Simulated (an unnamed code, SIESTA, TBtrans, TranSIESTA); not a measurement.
# Green-function transport: two Ta(110) faces with their outer planes 4.4 Å apart, part 3 of 5

Which level of theory is enough for the transmission of two Ta(110) faces with their outer planes 4.4 Å apart? The current runs along the third cell vector; the first and last atoms are layers of the leads.

SIESTA 5.4.2, TranSIESTA 5.4.2, TBtrans 5.4.2 and the unnamed code; PBE, numerical atomic orbitals (DZP), PseudoDojo norm-conserving files converted to PSML; other levels are named step by step (the session's first sound run).

So far, transmission at the Fermi level: step 4 (transmission at zero bias, case PBE, DZP) 0.379; step 5 (unnamed code, PBE, case plane waves) 0.378. Also open channels of the lead: step 4 1.80.

### Step 6. The junction at zero bias, case basis TZP

This step: PBE, numerical atomic orbitals (TZP), PseudoDojo norm-conserving files converted to PSML; open system by non-equilibrium Green functions (TranSIESTA 5.4.2).

Changed here: basis TZP. A smaller basis is cheaper as a rule and a larger one more complete; the conductance shows what that is worth. The electrode was run again at this level first.

Input file DEV.fdf:

```
SystemLabel DEV
NumberOfAtoms 12
NumberOfSpecies 1
%block ChemicalSpeciesLabel
  1 73 Ta
%endblock ChemicalSpeciesLabel
LatticeConstant 1.0 Ang
%block LatticeVectors
  3.320000 0.000000 0.000000
  1.660000 2.347595 0.000000
  0.000000 0.000000 30.223540
%endblock LatticeVectors
AtomicCoordinatesFormat Ang
%block AtomicCoordinatesAndAtomicSpecies
  0.000000 0.000000 1.173797 1
  1.660000 0.000000 3.521392 1
  0.000000 0.000000 5.868986 1
  1.660000 0.000000 8.216581 1
  0.000000 0.000000 10.564175 1
  1.660000 0.000000 12.911770 1
  0.000000 0.000000 17.311770 1
  1.660000 0.000000 19.659364 1
  0.000000 0.000000 22.006959 1
  1.660000 0.000000 24.354553 1
  0.000000 0.000000 26.702148 1
  1.660000 0.000000 29.049742 1
%endblock AtomicCoordinatesAndAtomicSpecies
XC.Functional GGA
XC.Authors PBE
PAO.BasisSize TZP
PAO.EnergyShift 0.01 Ry
PAO.SplitNorm 0.15
Mesh.Cutoff 300 Ry
ElectronicTemperature 300 K
Spin non-polarized
MaxSCFIterations 200
SCF.MustConverge true
SCF.DM.Tolerance 0.002
SCF.H.Tolerance 0.03 eV
TS.SCF.DM.Tolerance 0.0001
TS.SCF.H.Tolerance 2.205e-04 Ry
SCF.Mixer.Method Pulay
SCF.Mixer.Weight 0.05
SCF.Mixer.History 10
WriteMullikenPop 1
%block kgrid.MonkhorstPack
  8 0 0 0.0
  0 10 0 0.0
  0 0 2 0.0
%endblock kgrid.MonkhorstPack
%block TS.Elecs
  Left
  Right
%endblock TS.Elecs
%block TS.Elec.Left
  HS ELEC.TSHS
  DM-init bulk
  chemical-potential Left
  semi-inf-direction -A3
  electrode-position 1
  bulk true
  Eta 0.0001 eV
  Out-of-core true
  tbt.Out-of-core false
%endblock TS.Elec.Left
%block TS.Elec.Right
  HS ELEC.TSHS
  DM-init bulk
  chemical-potential Right
  semi-inf-direction +A3
  electrode-position end -1
  bulk true
  Eta 0.0001 eV
  Out-of-core true
  tbt.Out-of-core false
%endblock TS.Elec.Right
%block TS.ChemPots
  Left
  Right
%endblock TS.ChemPots
%block TS.ChemPot.Left
  mu V/2
  contour.eq
    begin
      C-Left
      T-Left
    end
%endblock TS.ChemPot.Left
%block TS.Contour.C-Left
  part circle
  from -90.0 eV + V/2 to -10 kT + V/2
  points 40
  method g-legendre
%endblock TS.Contour.C-Left
%block TS.Contour.T-Left
  part tail
  from prev to inf
  points 10
  method g-fermi
%endblock TS.Contour.T-Left
%block TS.ChemPot.Right
  mu -V/2
  contour.eq
    begin
      C-Right
      T-Right
    end
%endblock TS.ChemPot.Right
%block TS.Contour.C-Right
  part circle
  from -90.0 eV - V/2 to -10 kT - V/2
  points 40
  method g-legendre
%endblock TS.Contour.C-Right
%block TS.Contour.T-Right
  part tail
  from prev to inf
  points 10
  method g-fermi
%endblock TS.Contour.T-Right
TS.Elecs.Neglect.Principal true
TS.Contours.Eq.Pole 2.5 eV
%block TS.Contours.nEq
  neq
%endblock TS.Contours.nEq
%block TS.Contour.nEq.neq
  part line
  from -|V|/2 - 5 kT to |V|/2 + 5 kT
  delta 0.02 eV
  method mid-rule
%endblock TS.Contour.nEq.neq
Diag.ParallelOverK true
SaveElectrostaticPotential true
DM.UseSaveDM true
SolutionMethod transiesta
TS.Voltage 0 eV
TS.SCF.dQ.Converge false
TS.Contours.nEq.Eta 0.005 eV
```

Run with:

```bash
$ OMP_NUM_THREADS=1 mpirun -n 4 siesta DEV.fdf > tzp.scf0.out
```

Log:

```text
[...]
initatomlists: Number of atoms, orbitals, and projectors:     12   300   384
siesta: k-grid: Number of k-points = 93
ts: Voltage                                         =    0.0000 Volts
Attempting to read DM, EDM from TSDE file... Failed...
Attempting to read DM from file... Failed...
InitMesh: MESH = 30 x 30 x 320 = 288000
[...]
iscf     Eharris(eV)        E_KS(eV)     FreeEng(eV)     dDmax    Ef(eV) dHmax(eV)
[...]
ts-scf:   30   -25957.826921   -25957.834474   -25957.834474  0.000171 -4.480383  0.007834
[...]
ts-scf:   32   -25957.857860   -25957.848468   -25957.848468  0.000208 -4.480383  0.005425
ts-q:    50.783    50.797     1.210    50.797     1.210 -0.513E-03
ts-scf:   33   -25957.848363   -25957.848421   -25957.848421  0.000074 -4.480383  0.001370
[...]
SCF Convergence by DM+H criterion
max |DM_out - DM_in|         :     0.0000736270
max |H_out - H_in|      (eV) :     0.0013701342
     Q(TS) - Q(dev)          :    -0.0005131079
SCF cycle converged after 33 iterations
Total charge                  [Q]  :    155.99949
Excess charge                [dQ]  : -5.13108E-04
siesta:         Total =  -21247.571636
siesta:         Fermi =      -4.480383
Job completed
```

The open region is not held to a fixed charge; it ends 5.1e-4 electron under neutrality, which is small.

### Step 7. Transmission at zero bias, case basis TZP

This step: PBE, numerical atomic orbitals (TZP), PseudoDojo norm-conserving files converted to PSML; open system by non-equilibrium Green functions (TBtrans 5.4.2).

Input file TBT.fdf:

```
TS.Voltage 0 eV
%block TBT.k
  16 0 0 0.0
  0 18 0 0.0
  0 0 1 0.0
%endblock TBT.k
%block TBT.Contour.line
  from -1.02 eV to 1.02 eV
  delta 0.04 eV
  method mid-rule
%endblock TBT.Contour.line
TBT.T.Bulk true
TBT.DOS.Gf true
TBT.T.Eig 0
TBT.Elecs.Eta 0.0001 eV
%include DEV.fdf
```

Run with:

```bash
$ OMP_NUM_THREADS=1 mpirun -n 4 tbtrans TBT.fdf > tzp.tbt0.out
```

Log:

```text
[set-up: chosen lines alone; mixer, timer, moment and ruler lines and repeats of a warning are left out throughout]
                           *  WELCOME TO TBtrans  *
reinit: Reading from file TBT.fdf
reinit: System Label: DEV
tbt: Number of transport k-points = 146
tbt: Electronic temperature (reference)             =  300.0000 K
tbt: No applied bias
tbt:           >> Electrodes <<
tbt: >> Left
tbt:   Chemical shift                               =    0.000000 eV
tbt:   Electronic temperature                       =  300.000000 K
[...]
tbt:   Chemical shift                               =    0.000000 eV
tbt:   Electronic temperature                       =  300.000000 K
tbt:   Electrode self-energy imaginary Eta          =  0.1000E-03 eV
ts:              >> TBtrans contour <<
 Left principal cell is perfect!
 Right principal cell is perfect!
Region (4): [A]-device
  [ 5 -- 8 ]
  [ 1 -- 4 ]
  [ 5 -- 7 ]
  [ 9 -- 12 ]
  [ 6 -- 8 ]
Region (3): [TRI] device region
tbt: Estimated file size of DEV.TBT.nc: 8.616 MB
[...]
Currents (ensure entire Fermi function window):
Left -> Right, V [V] / I [A]:  0.00000     V /  0.00000     A
Left -> Right, V [V] / P [W]:  0.00000     V /  0.00000     W
```

One spin. Transmission against energy, zero at the Fermi level:

```
energy (eV)  transmission
     -1.000         0.279
     -0.920         0.289
     -0.800         0.284
     -0.720         0.299
     -0.600         0.317
     -0.520         0.305
     -0.440         0.326
     -0.320         0.391
     -0.240         0.403
     -0.160         0.419
     -0.080         0.425
     -0.040         0.393
      0.000         0.379
      0.040         0.355
      0.160         0.299
      0.240         0.297
      0.320         0.270
      0.440         0.237
      0.520         0.209
      0.600         0.177
      0.720         0.133
      0.800        0.0976
      0.920        0.0728
      1.000        0.0768
```

The conductance is 0.376 G0, within 0.5 % of that of the case PBE, DZP. Per area that is a resistance of 0.00268 Ω µm², or 2.12 fΩ m² once the contact resistance of the lead's 1.793 channels (thermal mean) is taken off.

### Step 8. Self-consistent junction, 0 V, case basis TZP, energy shift 0.002 Ry

This step: PBE, numerical atomic orbitals (TZP), PseudoDojo norm-conserving files converted to PSML; open system by non-equilibrium Green functions (TranSIESTA 5.4.2).

Changed here: basis TZP, energy shift 0.002 Ry. A smaller basis is cheaper as a rule and a larger one more complete; the conductance shows what that is worth. The electrode was run again at this level first.

DEV.fdf: that of step 6 with these lines changed.

```diff
@@ -30,3 +30,3 @@
 PAO.BasisSize TZP
-PAO.EnergyShift 0.01 Ry
+PAO.EnergyShift 0.002 Ry
 PAO.SplitNorm 0.15
```

Run with:

```bash
$ OMP_NUM_THREADS=1 mpirun -n 4 siesta DEV.fdf > long.scf0.out
```

Log:

```text
[...]
initatomlists: Number of atoms, orbitals, and projectors:     12   300   384
siesta: k-grid: Number of k-points = 93
ts: Voltage                                         =    0.0000 Volts
Attempting to read DM, EDM from TSDE file... Failed...
Attempting to read DM from file... Failed...
InitMesh: MESH = 30 x 30 x 320 = 288000
[...]
iscf     Eharris(eV)        E_KS(eV)     FreeEng(eV)     dDmax    Ef(eV) dHmax(eV)
[...]
ts-scf:   61   -25984.565861   -25984.566140   -25984.566140  0.000107 -5.931938  0.013310
[...]
ts-scf:   63   -25984.562809   -25984.562487   -25984.562487  0.000076 -5.931938  0.005966
ts-q:    50.980    50.979     1.021    50.979     1.021  0.450E-03
ts-scf:   64   -25984.561938   -25984.562231   -25984.562231  0.000090 -5.931938  0.002691
[...]
SCF Convergence by DM+H criterion
max |DM_out - DM_in|         :     0.0000902806
max |H_out - H_in|      (eV) :     0.0026914124
     Q(TS) - Q(dev)          :     0.0004502594
SCF cycle converged after 64 iterations
Total charge                  [Q]  :    156.00045
Excess charge                [dQ]  :  4.50259E-04
siesta:         Total =  -21254.184089
siesta:         Fermi =      -5.931938
Job completed
```

The open region is not held to a fixed charge; it ends 4.5e-4 electron over neutrality, which is small.

### Step 9. Transmission at zero bias, case basis TZP, energy shift 0.002 Ry

This step: PBE, numerical atomic orbitals (TZP), PseudoDojo norm-conserving files converted to PSML; open system by non-equilibrium Green functions (TBtrans 5.4.2).

TBT.fdf is that of step 7.

Run with:

```bash
$ OMP_NUM_THREADS=1 mpirun -n 4 tbtrans TBT.fdf > long.tbt0.out
```

Log:

```text
[set-up: chosen lines alone; mixer, timer, moment and ruler lines and repeats of a warning are left out throughout]
                           *  WELCOME TO TBtrans  *
reinit: Reading from file TBT.fdf
reinit: System Label: DEV
tbt: Number of transport k-points = 146
tbt: Electronic temperature (reference)             =  300.0000 K
tbt: No applied bias
tbt:           >> Electrodes <<
tbt: >> Left
tbt:   Chemical shift                               =    0.000000 eV
tbt:   Electronic temperature                       =  300.000000 K
[...]
tbt:   Chemical shift                               =    0.000000 eV
tbt:   Electronic temperature                       =  300.000000 K
tbt:   Electrode self-energy imaginary Eta          =  0.1000E-03 eV
ts:              >> TBtrans contour <<
 Left principal cell is perfect!
 Right principal cell is perfect!
Region (4): [A]-device
  [ 5 -- 8 ]
  [ 1 -- 4 ]
  [ 5 -- 7 ]
  [ 9 -- 12 ]
  [ 6 -- 8 ]
Region (3): [TRI] device region
tbt: Estimated file size of DEV.TBT.nc: 8.616 MB
[...]
Currents (ensure entire Fermi function window):
Left -> Right, V [V] / I [A]:  0.00000     V /  0.00000     A
Left -> Right, V [V] / P [W]:  0.00000     V /  0.00000     W
```

One spin. Transmission against energy, zero at the Fermi level:

| energy (eV) | transmission |
| --- | --- |
| -1.000 | 0.291 |
| -0.920 | 0.280 |
| -0.800 | 0.280 |
| -0.720 | 0.289 |
| -0.600 | 0.307 |
| -0.520 | 0.298 |
| -0.440 | 0.318 |
| -0.320 | 0.404 |
| -0.240 | 0.402 |
| -0.160 | 0.415 |
| -0.080 | 0.422 |
| -0.040 | 0.398 |
| 0.000 | 0.380 |
| 0.040 | 0.354 |
| 0.160 | 0.298 |
| 0.240 | 0.298 |
| 0.320 | 0.274 |
| 0.440 | 0.246 |
| 0.520 | 0.212 |
| 0.600 | 0.177 |
| 0.720 | 0.128 |
| 0.800 | 0.0985 |
| 0.920 | 0.0734 |
| 1.000 | 0.0868 |

The conductance is 0.376 G0, within 0.5 % of that of the case PBE, DZP. Per area that is a resistance of 0.00268 Ω µm², or 2.11 fΩ m² once the contact resistance of the lead's 1.789 channels (thermal mean) is taken off.

### Step 10. The junction at zero bias, case periodic cell

This step: PBE, numerical atomic orbitals (DZP), PseudoDojo norm-conserving files converted to PSML; periodic run of the junction (SIESTA 5.4.2).

Changed here: periodic cell. A periodic run needs no contour and no self-energies in its cycle; at zero bias it agrees with the open one where the leads screen well.

DEV.fdf: that of step 8 with these lines changed.

```diff
@@ -29,4 +29,4 @@
 XC.Authors PBE
-PAO.BasisSize TZP
-PAO.EnergyShift 0.002 Ry
+PAO.BasisSize DZP
+PAO.EnergyShift 0.01 Ry
 PAO.SplitNorm 0.15
@@ -37,6 +37,4 @@
 SCF.MustConverge true
-SCF.DM.Tolerance 0.002
-SCF.H.Tolerance 0.03 eV
-TS.SCF.DM.Tolerance 0.0001
-TS.SCF.H.Tolerance 2.205e-04 Ry
+SCF.DM.Tolerance 0.0001
+SCF.H.Tolerance 0.001 eV
 SCF.Mixer.Method Pulay
@@ -134,5 +132,3 @@
 DM.UseSaveDM true
-SolutionMethod transiesta
-TS.Voltage 0 eV
-TS.SCF.dQ.Converge false
-TS.Contours.nEq.Eta 0.005 eV
+SolutionMethod diagon
+TS.HS.Save true
```

Run with:

```bash
$ OMP_NUM_THREADS=1 mpirun -n 4 siesta DEV.fdf > periodic.scf0.out
```

Log:

```text
[...]
initatomlists: Number of atoms, orbitals, and projectors:     12   228   384
siesta: k-grid: Number of k-points = 93
Attempting to read DM from file... Failed...
InitMesh: MESH = 30 x 30 x 320 = 288000
[...]
iscf     Eharris(eV)        E_KS(eV)     FreeEng(eV)     dDmax    Ef(eV) dHmax(eV)
[...]
scf:   27   -21247.287347   -21247.287345   -21247.321486  0.000066 -3.494278  0.002398
   scf:   28   -21247.287346   -21247.287346   -21247.321486  0.000041 -3.494373  0.001514
   scf:   29   -21247.287348   -21247.287347   -21247.321486  0.000045 -3.494431  0.001155
   scf:   30   -21247.287347   -21247.287347   -21247.321486  0.000027 -3.494490  0.000796
[...]
SCF Convergence by DM+H criterion
max |DM_out - DM_in|         :     0.0000266200
max |H_out - H_in|      (eV) :     0.0007960184
SCF cycle converged after 30 iterations
siesta:         Total =  -21247.287347
siesta:         Fermi =      -3.494490
Job completed
```

Counted from each run's Fermi level, the end layer's on-site energies lie 0.0015 eV from those of the bulk electrode, a small step on average.

### Step 11. Transmission at zero bias, case periodic cell

This step: PBE, numerical atomic orbitals (DZP), PseudoDojo norm-conserving files converted to PSML; Hamiltonian of the periodic cell between leads' self-energies (TBtrans 5.4.2).

TBT.fdf: that of step 9 with these lines changed.

```diff
@@ -1,2 +1,3 @@
 TS.Voltage 0 eV
+TBT.HS DEV.TSHS
 %block TBT.k
```

Run with:

```bash
$ OMP_NUM_THREADS=1 mpirun -n 4 tbtrans TBT.fdf > periodic.tbt0.out
```

Log:

```text
[set-up: chosen lines alone; mixer, timer, moment and ruler lines and repeats of a warning are left out throughout]
                           *  WELCOME TO TBtrans  *
reinit: Reading from file TBT.fdf
reinit: System Label: DEV
tbt: Number of transport k-points = 146
tbt: Electronic temperature (reference)             =  300.0000 K
tbt: No applied bias
tbt:           >> Electrodes <<
tbt: >> Left
tbt:   Chemical shift                               =    0.000000 eV
tbt:   Electronic temperature                       =  300.000000 K
[...]
tbt:   Chemical shift                               =    0.000000 eV
tbt:   Electronic temperature                       =  300.000000 K
tbt:   Electrode self-energy imaginary Eta          =  0.1000E-03 eV
ts:              >> TBtrans contour <<
 Left principal cell is perfect!
 Right principal cell is perfect!
Region (4): [A]-device
  [ 5 -- 8 ]
  [ 1 -- 4 ]
  [ 5 -- 7 ]
  [ 9 -- 12 ]
  [ 6 -- 8 ]
Region (3): [TRI] device region
tbt: Estimated file size of DEV.TBT.nc: 6.571 MB
[...]
Currents (ensure entire Fermi function window):
Left -> Right, V [V] / I [A]:  0.00000     V /  0.00000     A
Left -> Right, V [V] / P [W]:  0.00000     V /  0.00000     W
```

One spin. Table of transmission by energy, zero at the Fermi level:

```csv
energy (eV),transmission
-1.000,0.283
-0.960,0.298
-0.880,0.279
-0.840,0.287
-0.800,0.283
-0.720,0.302
-0.680,0.296
-0.640,0.300
-0.560,0.301
-0.520,0.306
-0.440,0.327
-0.400,0.348
-0.360,0.362
-0.280,0.412
-0.240,0.404
-0.200,0.412
-0.120,0.417
-0.080,0.427
-0.040,0.394
0.000,0.380
0.040,0.354
0.080,0.334
0.120,0.304
0.200,0.312
0.240,0.300
0.280,0.296
0.360,0.260
0.400,0.254
0.440,0.232
0.520,0.209
0.560,0.206
0.640,0.155
0.680,0.141
0.720,0.132
0.800,0.0982
0.840,0.0862
0.880,0.0771
0.960,0.0800
1.000,0.0780
```

The conductance is 0.376 G0, within 0.5 % of that of the case PBE, DZP. Per area that is a resistance of 0.00267 Ω µm², or 2.11 fΩ m² once the contact resistance of the lead's 1.789 channels (thermal mean) is taken off.

### Step 12. Self-consistent junction, 0 V, case basis SZ

This step: PBE, numerical atomic orbitals (SZ), PseudoDojo norm-conserving files converted to PSML; open system by non-equilibrium Green functions (TranSIESTA 5.4.2).

Changed here: basis SZ. A smaller basis is cheaper as a rule and a larger one more complete; the conductance shows what that is worth. The electrode was run again at this level first.

DEV.fdf: that of step 10 with these lines changed.

```diff
@@ -29,3 +29,3 @@
 XC.Authors PBE
-PAO.BasisSize DZP
+PAO.BasisSize SZ
 PAO.EnergyShift 0.01 Ry
@@ -37,4 +37,6 @@
 SCF.MustConverge true
-SCF.DM.Tolerance 0.0001
-SCF.H.Tolerance 0.001 eV
+SCF.DM.Tolerance 0.002
+SCF.H.Tolerance 0.03 eV
+TS.SCF.DM.Tolerance 0.0001
+TS.SCF.H.Tolerance 2.205e-04 Ry
 SCF.Mixer.Method Pulay
@@ -132,3 +134,5 @@
 DM.UseSaveDM true
-SolutionMethod diagon
-TS.HS.Save true
+SolutionMethod transiesta
+TS.Voltage 0 eV
+TS.SCF.dQ.Converge false
+TS.Contours.nEq.Eta 0.005 eV
```

Run with:

```bash
$ OMP_NUM_THREADS=1 mpirun -n 4 siesta DEV.fdf > sz.scf0.out
```

Log:

```text
[...]
initatomlists: Number of atoms, orbitals, and projectors:     12   120   384
siesta: k-grid: Number of k-points = 93
ts: Voltage                                         =    0.0000 Volts
Attempting to read DM, EDM from TSDE file... Failed...
Attempting to read DM from file... Failed...
InitMesh: MESH = 30 x 30 x 320 = 288000
[...]
iscf     Eharris(eV)        E_KS(eV)     FreeEng(eV)     dDmax    Ef(eV) dHmax(eV)
[...]
ts-scf:    7   -26136.728258   -26136.729497   -26136.729497  0.000090 -2.234961  0.030103
[...]
ts-scf:    9   -26136.732160   -26136.734285   -26136.734285  0.000097 -2.234961  0.004616
ts-q:    51.303    51.332     0.682    51.332     0.682 -0.713E-03
ts-scf:   10   -26136.734544   -26136.734397   -26136.734397  0.000037 -2.234961  0.000514
[...]
SCF Convergence by DM+H criterion
max |DM_out - DM_in|         :     0.0000370157
max |H_out - H_in|      (eV) :     0.0005137502
     Q(TS) - Q(dev)          :    -0.0007130916
SCF cycle converged after 10 iterations
Total charge                  [Q]  :    155.99929
Excess charge                [dQ]  : -7.13092E-04
siesta:         Total =  -21215.375415
siesta:         Fermi =      -2.234961
Job completed
```

The open region is not held to a fixed charge; it ends 7.1e-4 electron under neutrality, which is small. The largest force on an atom between the electrode layers and over 3 Å from them is 1.5 eV/Å, so this geometry lies well off its minimum at this level.

[end of part 3 of 5]

[Logs are printed without paths, hosts, clocks, repeated set-up lines and the standing remarks that a program may print on its own settings, such as how far it seeks lower states.]

[Hosts, paths, dates, database ids (printed as entryN), source tags and the programs' standing remarks are cut or masked in the printed files.]

[The hand estimate by Mott's formula is printed only where it lies within 25 % of the full integral.]
